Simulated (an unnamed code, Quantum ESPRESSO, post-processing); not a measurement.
# Screening and band shifts of honeycomb GaAs, 1 layer, part 5 of 6

Wanted: polarisability and gap of honeycomb GaAs, 1 layer against a perpendicular field.

Quantum ESPRESSO 7.5; plane-wave DFT, LDA, GBRV ultrasoft pseudopotentials; geometry and cross-check by the unnamed code with PAW datasets.

So far. Step 11 (SCF with pw.x: field 0.3 V/Å): The dipole goes from 0.0550 to 0.1305 e Å, 0.2514 e Å per V/Å. Step 12 (Potential by pp.x): The slope in the vacuum is 0.300 eV/Å for an applied 0.30 V/Å, as it should be.

## (13) Bands along a path: field 0.3 V/Å

Contents of f3.bands.in:

```
&control
  prefix = 'f3.bands'
  outdir = './out'
  pseudo_dir = './pseudo'
  calculation = 'bands'
  tefield = .true.
  dipfield = .true.
/
&system
  ibrav = 0
  nat = 2
  ntyp = 2
  ecutwfc = 40
  ecutrho = 200
  occupations = 'smearing'
  smearing = 'fd'
  degauss = 0.004
  edir = 3
  emaxpos = 0.97
  eopreg = 0.04
  eamp = 0.00583407
  nbnd = 18
/
&electrons
  conv_thr = 1e-07
  mixing_beta = 0.4
  electron_maxstep = 120
  mixing_mode = 'local-TF'
/
ATOMIC_SPECIES
  As  74.9216  as_lda_v1.uspp.F.UPF
  Ga  69.7230  ga_lda_v1.4.uspp.F.UPF
CELL_PARAMETERS angstrom
  4.04654151092871 0.00000000000000 -0.00000000000000
  -2.02327075546435 3.50440774593253 0.00000000000000
  -0.00000000000000 0.00000000000000 17.58000000000000
ATOMIC_POSITIONS crystal
  As  0.666666666667 0.333333333333 0.483513096955
  Ga  0.333333333333 0.666666666667 0.516486903045
K_POINTS crystal_b
4
  0.0000000000 0.0000000000 0.0000000000 14
  0.5000000000 0.0000000000 0.0000000000 14
  0.3333333333 0.3333333333 0.0000000000 14
  0.0000000000 0.0000000000 0.0000000000 1
```

On the command line:

```bash
$ cp -r out/f3.save out/f3.bands.save
$ cp out/f3.xml out/f3.bands.xml
$ OMP_NUM_THREADS=1 mpirun -n 4 pw.x -nk 4 -in f3.bands.in > f3.bands.out
```

Numbers of over 12 decimals in the logs are rounded to 6 here.

Output:

```text
[banner, memory and clock lines left out]
Program PWSCF v.7.5 starts
[citation notice left out]

[...]
bravais-lattice index     =            0
     lattice parameter (alat)  =       7.6469  a.u.
     unit-cell volume          =    1682.3413 (a.u.)^3
     number of atoms/cell      =            2
     number of atomic types    =            2
     number of electrons       =        24.00
     number of Kohn-Sham states=           18
     kinetic-energy cutoff     =      40.0000  Ry
     charge density cutoff     =     200.0000  Ry
     Exchange-correlation=  SLA  PZ   NOGX NOGC
                           (   1   1   0   0   0   0   0)

[...]
PseudoPot. # 1 for As read from file:
     ./pseudo/as_lda_v1.uspp.F.UPF
     Pseudo is Ultrasoft + core correction, Zval =  5.0
     Generated by new atomic code, or converted to UPF format
     Using radial grid of  875 points,  6 beta functions with:
                l(1) =   0
                l(2) =   0
                l(3) =   1
                l(4) =   1
                l(5) =   2
                l(6) =   2
     Q(r) pseudized with  8 coefficients,  rinner =    1.300   1.300   1.300
                                                       1.300   1.300

     PseudoPot. # 2 for Ga read from file:
     ./pseudo/ga_lda_v1.4.uspp.F.UPF
     Pseudo is Ultrasoft + core correction, Zval = 19.0
     Generated by new atomic code, or converted to UPF format
     Using radial grid of  871 points,  6 beta functions with:
                l(1) =   0
                l(2) =   0
                l(3) =   1
                l(4) =   1
                l(5) =   2
                l(6) =   2
     Q(r) pseudized with  8 coefficients,  rinner =    1.250   1.250   1.250
                                                       1.250   1.250

     atomic species   valence    mass     pseudopotential
     As                5.00    74.92160     As( 1.00)
     Ga               19.00    69.72300     Ga( 1.00)

     No symmetry found

[...]
number of k points=    43  Fermi-Dirac smearing, width (Ry)=  0.0040
[...]
Dense  grid:    80369 G-vectors     FFT dimensions: (  36,  36, 150)

     Smooth grid:    57613 G-vectors     FFT dimensions: (  32,  32, 135)

     The potential is recalculated from file :
     ./out/f3.bands.save/charge-density

     negative rho (up, down):  4.097E-04 0.000E+00

     Adding external electric field

     Computed dipole along edir(3) :
        Dipole                0.2465 Ry au,          0.6266 Debye
        Dipole field          0.0018 Ry au,

        E field amplitude [Ha a.u.]:  5.8341E-03
        Potential amp.        0.2547 Ry
        Total length         31.8925 bohr

     Starting wfcs are   16 randomized atomic wfcs +    2 random wfcs

     Band Structure Calculation
     Davidson diagonalization with overlap

     ethr =  4.17E-10,  avg # of iterations = 58.1

     End of band structure calculation

          k = 0.0000 0.0000 0.0000 (  7249 PWs)   bands (ev):

   -96.8872 -96.7904 -96.7904 -17.7437 -17.6739 -17.6739 -17.6194 -17.6194
   -14.4182  -5.7590  -3.4034  -3.4034  -2.3514   0.3023   1.3187   1.7006
     1.7006   2.2100

          k = 0.0357 0.0206 0.0000 (  7251 PWs)   bands (ev):

   -96.8872 -96.7904 -96.7903 -17.7435 -17.6741 -17.6736 -17.6196 -17.6193
   -14.4064  -5.7645  -3.6246  -3.4293  -2.1309   0.3165   1.3306   1.6672
     1.7516   2.2257

[...]
```

Hardware: 4 MPI ranks of Arm Neoverse V2, shared host.

Band numbers count within the set of bands kept for display. Electronic bands along the path, in eV, zero at the highest filled level of the SCF mesh; v1 is the highest filled band, c1 the lowest empty one:

| point | v3 | v2 | v1 | c1 | c2 | c3 | c4 |
| --- | --- | --- | --- | --- | --- | --- | --- |
| Γ | -2.51 | -0.15 | -0.15 | 0.90 | 3.55 | 4.57 | 4.95 |
| halfway | -3.98 | -1.42 | -0.97 | 2.41 | 3.54 | 5.05 | 5.63 |
| M | -5.97 | -1.55 | -0.51 | 1.68 | 2.59 | 6.48 | 7.10 |
| halfway | -5.95 | -2.53 | -0.25 | 1.87 | 4.00 | 6.06 | 7.06 |
| K | -6.00 | -3.17 | 0.00 | 1.79 | 5.40 | 6.33 | 7.17 |
| halfway | -4.35 | -1.60 | -1.23 | 2.93 | 4.17 | 4.70 | 5.48 |
| Γ | -2.51 | -0.15 | -0.15 | 0.90 | 3.55 | 4.57 | 4.95 |

The electronic bands as a text plot (rows in eV, shown from -6.0 to 5.5 only):

```
    5.2 |+++++  +++++++               ++++++  +  ++   +++    ++++
    4.7 |++++++++++                  +         +++++++++ ++++++++
    4.3 |                           +              +++  +
    3.8 |++++++++++               ++                  +++++++++++
    3.3 |          ++++          +
    2.8 |              ++++++ +++                  ++++++
    2.4 |     +++++++++      +                 ++++      ++++
    1.9 |    +         ++++++++++++++++++++++++              +
    1.4 |  ++                                                 ++
    0.9 |++                                                     +
    0.4 |
    0.0 |****                      ***********                ***
   -0.5 | *  ****         *********           ***        *******
   -1.0 |  ***   *********                       ***    *    *
   -1.5 |     ******************                    *********
   -1.9 |                       **                 *
   -2.4 |*****                    **           ****          ****
   -2.9 |     ***                   ****  *****          ****
   -3.4 |        **                     **              *
   -3.9 |          *                                  **
   -4.3 |           *                               **
   -4.8 |            **                            *
   -5.3 |              ***                     ****
   -5.8 |                 *********************
         Γ                   M           K                      Γ
```

Upper empty bands that drop with the field can be states of the vacuum, held by the sawtooth; they depend on the cell's width.

Along this path the valence top lies at K and the conduction bottom at Γ.

## (14) Density by pp.x

plot_num = 0 writes the valence density.

Contents of f0.rho.in:

```
&inputpp
  prefix = 'f0'
  outdir = './out'
  filplot = 'f0.rho.dat'
  plot_num = 0
/
```

On the command line:

```bash
$ OMP_NUM_THREADS=1 mpirun -n 4 pp.x -in f0.rho.in > f0.rho.out
```

Output:

```text
[banner, memory and clock lines left out]
Program POST-PROC v.7.5 starts

          URL

     ./out/f0.save/

     IMPORTANT: XC functional enforced from input :
     Exchange-correlation= PZ
                           (   1   1   0   0   0   0   0)
     Any further DFT definition will be discarded
     Please, verify this is what you really want

     negative rho (up, down):  4.102E-04 0.000E+00

     Adding external electric field

     Computed dipole along edir(3) :
        Dipole                0.1040 Ry au,          0.2644 Debye
        Dipole field          0.0008 Ry au,

        Potential amp.       -0.0496 Ry
        Total length         31.8925 bohr

     Calling punch_plot, plot_num =   0
     Writing data to file  f0.rho.dat
     Message from routine chdens:
     namelist plot not found or invalid, exiting
```

Hardware: 4 MPI ranks.

Numbers from this step:

| Property | Result |
| --- | --- |
| electrons by integration | 24.00 e |

Mean over planes. Valence density, planar mean against z:

z (Å), valence density, planar mean (e/Å³) and a bar:
```
        5       0.00 
        6       0.00 
        7       0.03 
        8       0.21 ###
        9       2.03 ##############################
       10       0.09 #
       11       0.01 
       12       0.00 
       13       0.00
```

Valence density in the ca plane at fractional y = 0.333, with atoms of As within 0.2 Å of it. It is the smooth field of the valence electrons, not physical close to the nuclei.

Ten steps, logarithmic in the rise over the least value, from '0' (0.0 e/Å³) to '9' (1.2 e/Å³), each cell a mean:
```
00000000000000001245777653210000000000000000
00000000000000001357878764210000000000000000
00000000000000002468796764210000000000000000
00000000000000002468796764210000000000000000
00000000000000001357878764210000000000000000
00000000000000001246777654210000000000000000
00000000000000000134566653210000000000000000
00000000000000000123456553210000000000000000
00000000000000000123456553210000000000000000
00000000000000000124566653210000000000000000
```
Columns run along c (17.6 Å), rows up along a (4.0 Å). Atoms in or near the plane, at fractional coordinates: As at (0.48, 0.67).

The density integrates to 24.000 electrons, as the 24 of the input ask.

## (15) Density by pp.x

Contents of f2.rho.in:

```
&inputpp
  prefix = 'f2'
  outdir = './out'
  filplot = 'f2.rho.dat'
  plot_num = 0
/
```

On the command line:

```bash
$ OMP_NUM_THREADS=1 mpirun -n 4 pp.x -in f2.rho.in > f2.rho.out
```

## (16) Charge moved by a field of 0.2 V/Å

This step gave:

```
largest charge moved across a plane : 0.001085 e/Å²
dipole step                         : -0.6416 eV
```

Table of planar mean by z:

z (Å), planar mean (e/Å³) and a bar from the least value:
```
        2    0.00000 #################
        3    0.00000 #################
        4    0.00000 #################
        5    0.00002 #################
        6    0.00014 ####################
        7    0.00059 ##############################
        8    0.00026 #######################
        9    0.00013 ####################
       10   -0.00073 
       11   -0.00034 #########
       12   -0.00006 ###############
       13   -0.00001 #################
       14    0.00000 #################
       15    0.00000 #################
```

Running integral, electrons below z against z:

z (Å), running integral, electrons below z (e/Å²) and a bar:
```
        3    0.00000 
        4    0.00000 
        5    0.00001 
        6    0.00008 ##
        7    0.00043 ############
        8    0.00102 #############################
        9    0.00107 ##############################
       10    0.00074 #####################
       11    0.00017 #####
       12    0.00002 #
       13    0.00000 
       14    0.00000 
       15    0.00000
```

## (17) Polarisability from the dipole between 0 and 0.1 V/A

Read from the output:

| Quantity | Value |
| --- | --- |
| change of slope in the vacuum | 0.09999 eV/Å |
| polarisability a cell | 3.628 Å³ |
| sheet polarisability 4πα/A | 3.215 Å |

Change of the potential energy, second field less first against z:

| z (Å) | change of the potential energy, second field less first (eV) |
| --- | --- |
| 0.0 | -0.360 |
| 0.5 | -0.669 |
| 1.0 | -0.619 |
| 1.5 | -0.569 |
| 2.0 | -0.519 |
| 2.5 | -0.469 |
| 3.0 | -0.419 |
| 3.5 | -0.369 |
| 4.0 | -0.319 |
| 4.5 | -0.269 |
| 5.0 | -0.220 |
| 5.5 | -0.170 |
| 6.0 | -0.122 |
| 6.5 | -0.0770 |
| 7.0 | -0.0393 |
| 7.5 | -0.0145 |
| 8.0 | -0.00482 |
| 8.5 | -0.00165 |
| 9.0 | 9.7e-4 |
| 9.5 | 0.00215 |
| 10.0 | 0.00960 |
| 10.5 | 0.0323 |
| 11.0 | 0.0685 |
| 11.5 | 0.113 |
| 12.0 | 0.160 |
| 12.5 | 0.210 |
| 13.0 | 0.259 |
| 13.5 | 0.309 |
| 14.0 | 0.359 |
| 14.5 | 0.409 |
| 15.0 | 0.459 |
| 15.5 | 0.509 |
| 16.0 | 0.559 |
| 16.5 | 0.609 |
| 17.0 | 0.653 |

## (18) Dipole against field

Dipole along the normal, dipole moment against applied field:

| applied field (V/Å) | dipole along the normal, dipole moment (e·Å) |
| --- | --- |
| 0.000 | 0.0550 |
| 0.100 | 0.0802 |
| 0.200 | 0.105 |
| 0.300 | 0.130 |

## (19) Cross-check with the unnamed code: field 0.1 V/Å

A second code with its own PAW datasets, on the same atoms.

Level of this step: plane-wave DFT, PBE, unnamed-code PAW (unnamed code).

Contents of input.yaml:

```yaml
crystal:
  lattice:
    - [4.0465415109, 0.0, 0.0]
    - [-2.0232707555, 3.5044077459, 0.0]
    - [0.0, 0.0, 17.58]
  atoms:
    - { symbol: As, position: [0.6666666667, 0.3333333333, 0.483513097] }
    - { symbol: Ga, position: [0.3333333333, 0.6666666667, 0.516486903] }
kpoints:
  mp_grid: { grid: [12, 12, 1] }
hamiltonian:
  xc: pbe
scf:
  occupations: { method: fermi_dirac, width: 0.054 }
  convergence: { dr2_threshold: 1.0e-09 }
efield:
  axis: 3
  dipole_correction: true
  ramp_position: 0.97
  ramp_width: 0.04
  amplitude: 0.1
output:
  write_potential: true
  write_density: true
  volumetric_format: npy
```

On the command line:

```bash
$ dft run input.yaml --threads 4 --pin off --max-ram 8192MiB --backend cpu --events-out ev --progress --plain --runs-dir out
```

Output:

```text
[...]
Crystal: 2 atoms, lattice volume = 249.297 Å³
Basis set: ecut = 420 eV, 4907 PW (Γ)
Bands: 18, of which v1, the nominal top of the filled ones, is band 14 counted from 1 (13 counted from 0)
Symmetry: 6 space group operations
[...]
k-points: 19 of 144 (time reversal used)
[...]
SCF iter   1: F=—  HF=-8639.367460 eV  |F-HF|=—  |Δ(HF+E_count)|=         —  Δρ=1.63e-2  dr2=1.20e0  ethr=3.10e-3  p=0.025 e·Å  D=1.81e-2 V/Å  ΔV_dip=-0.32 eV  dr2_dipole=4.30e-2  V_vac-E_F(+/−)=6.54/5.24 eV  ⟨swp⟩=6.7  Hψ=1910  notcnv=0
[...]
SCF iter  10: F=-8639.060102 eV  HF=-8639.060102 eV  |F-HF|=3.82e-11  |Δ(HF+E_count)|=   1.85e-9  Δρ=1.76e-7  dr2=8.36e-11  ethr=3.57e-12  p=0.085 e·Å  D=6.16e-2 V/Å  ΔV_dip=-1.08 eV  dr2_dipole=1.36e-12  V_vac-E_F(+/−)=4.83/4.30 eV  ⟨swp⟩=5.0  Hψ=1309  notcnv=0
SCF 1 converged in 10 iterations: F = -8639.060102 eV  dr2 = 8.36e-11
[...]
WARN: The output density's exchange-correlation potential varies sharply where the density is thin. Do not read a vacuum level from v_tot or v_xc, or from such a field of the output density. On a cell that repeats whose density bears no net charge and no dipole along the vacuum's axis use v_es (v_loc + v_h of the components); under efield.dipole_correction with no amplitude use v_es + v_field, which holds any externa [...]
SCF converged after 10 iterations
Free energy (F): -8639.060102 eV
[...]
Internal energy: -8639.060101 eV  (E = F + TS)
E sigma→0 (E₀):  -8639.060102 eV
Entropy (-TS):   -0.000001 eV (-0.001 meV/atom)
Fermi energy:    -2.272492 eV
Dipole field:    D = 0.061593 V/Å  (p = 0.084856 e·Å, saw-weighted, corrected)
Work function:   not extracted (applied field tilts the vacuum); planar V_es + V_field profile in the machine report
[...]
--- Band table (eV; the first three rows and the last of 19) ---
  k-point 0: bands = [... 10 lower, -13.9399, -5.3203, -2.9831, -2.9831, -1.7555, 0.6168, 2.1601, 2.1601]
  k-point 1: bands = [... 10 lower, -13.8757, -5.3615, -3.7180, -3.1160, -1.0331, 0.6939, 2.0162, 2.2587]
  k-point 2: bands = [... 10 lower, -13.6874, -5.7891, -4.3375, -3.4340, -0.3656, 0.8041, 2.0998, 2.5077]
  k-point 18: bands = [... 10 lower, -12.2838, -8.7634, -5.9760, -2.8542, -1.0202, 2.6126, 3.6010, 4.3285]
```

It took 2.8 s on 4 threads; peak memory 0.49 GiB; 10 s of CPU time.

Numbers from this step:

```
free energy             : -8639.0601 eV
Fermi energy            : -2.272 eV
gap by band count       : 1.099 eV
dipole along the normal : 0.08486 e·Å
```

At 0.1 V/Å the unnamed code's dipole is 0.0849 e Å against 0.0802 from pw.x, under another functional.

## (20) Cross-check with the unnamed code: field -0.1 V/Å

input.yaml, as its differences from the input of step 19:

```diff
@@ -20,3 +20,3 @@
   ramp_width: 0.04
-  amplitude: 0.1
+  amplitude: -0.1
 output:
```

Output:

```text
[...]
Crystal: 2 atoms, lattice volume = 249.297 Å³
Basis set: ecut = 420 eV, 4907 PW (Γ)
Bands: 18, of which v1, the nominal top of the filled ones, is band 14 counted from 1 (13 counted from 0)
Symmetry: 6 space group operations
[...]
k-points: 19 of 144 (time reversal used)
[...]
--- Band table (eV; the first three rows and the last of 19) ---
  k-point 0: bands = [... 10 lower, -13.9719, -5.3615, -3.0144, -3.0144, -1.7744, 0.4482, 1.8851, 2.1275]
  k-point 1: bands = [... 10 lower, -13.9077, -5.4029, -3.7458, -3.1473, -1.0558, 0.5280, 1.9399, 2.0200]
  k-point 2: bands = [... 10 lower, -13.7195, -5.8275, -4.3671, -3.4654, -0.3951, 0.6668, 1.9870, 2.2874]
  k-point 18: bands = [... 10 lower, -12.3167, -8.7953, -6.0072, -2.8805, -1.0741, 2.5515, 3.5817, 4.2083]
[key lines of the parts left out:]
SCF converged after 10 iterations
Free energy (F): -8639.048198 eV
Fermi energy:    -2.295566 eV
Dipole field:    D = 0.024797 V/Å  (p = 0.034163 e·Å, saw-weighted, corrected)
```

The job ended after 2.8 s (4 threads; peak memory 0.49 GiB).

Read from the output:

- free energy: -8639.0482 eV
- Fermi energy: -2.296 eV
- gap by band count: 1.106 eV
- dipole along the normal: 0.03416 e·Å

## (21) Dipole against field, the unnamed code

The dipole along the normal, dipole moment by applied field:

| applied field (V/Å) | dipole along the normal, dipole moment (e·Å) |
| --- | --- |
| -0.1000 | 0.0342 |
| 0.0000 | 0.0595 |
| 0.1000 | 0.0849 |

[end of part 5 of 6]

[Logs are printed without paths, hosts, clocks, repeated set-up lines and the standing remarks that a program may print on its own settings, such as how far it seeks lower states.]

[Hosts, paths, dates, database ids (printed as entryN), source tags and the programs' standing remarks are cut or masked in the printed files.]

[Maps of the electrostatic potential energy from the unnamed code leave out the sawtooth potential of an applied field or a dipole correction, so their vacuum need not be flat; planar profiles and work functions include it.]
